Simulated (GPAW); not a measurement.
Entries from a set of simulations; values are calculated unless marked as measured.

## Nb2NS2 MXene monolayer: simulated STM images

The cell holds 5 atoms: 2 S, 2 Nb and 1 N. Cell: a = 3.280 Å, b = 3.280 Å, c = 19.512 Å, α = 90.0°, β = 90.0°, γ = 120.0°. Vacuum lies along c.

```yaml
method: GPAW, PAW setups; slab in vacuum (and 1 further level or step)
program: GPAW 26.7.0
settings_of_one_run: mode pw, cutoff 500 eV, PBE, k mesh (12, 12), fermi-dirac smearing, smearing width 0.05 eV, nbands 160, dipole on, probe 4.8 Å, height 4 Å, vac 7 Å, STM (-1, 1) V
cost: 2 runs, 24 min in all on 1 thread of Intel Xeon Platinum 8259CL at 2.50GHz (Skylake/Cascade Lake), shared host (the runs of this entry)
notes: The images are of Tersoff-Hamann type: an s-wave tip, no tip-sample forces, heights closer than in a microscope. The cell holds an odd number of electrons, so without spin polarisation it must come out metallic and without a moment, whatever its true state. The layer’s cell and atoms come from the relaxation; spin-orbit coupling and temperature are left out.
work_function_upper_and_lower_face: 5.412 and 5.405 eV
dipole_along_the_normal: -3.0e-4 e Å
corrugation_at_minus_1_v: 0.117 Å
corrugation_at_1_v: 0.0540 Å as printed, 0.042 Å or less without short-wave noise
```

At 1 V GPAW's map carries short-wave noise, which can't be real at this height: without waves under 1.5 Å it spans 0.042 Å against 0.054 Å printed. The reading below uses the filtered value, which may still be too high. The corrugation at constant current is largest at -1 V, where the tip height varies by 0.12 Å over the cell. Negative sample bias images filled states, positive bias empty ones.

[Logs are printed without paths, hosts, clocks, repeated set-up lines and the standing remarks that a program may print on its own settings, such as how far it seeks lower states.]

[Hosts, paths, dates, database ids (printed as entryN), source tags and the programs' standing remarks are cut or masked in the printed files.]
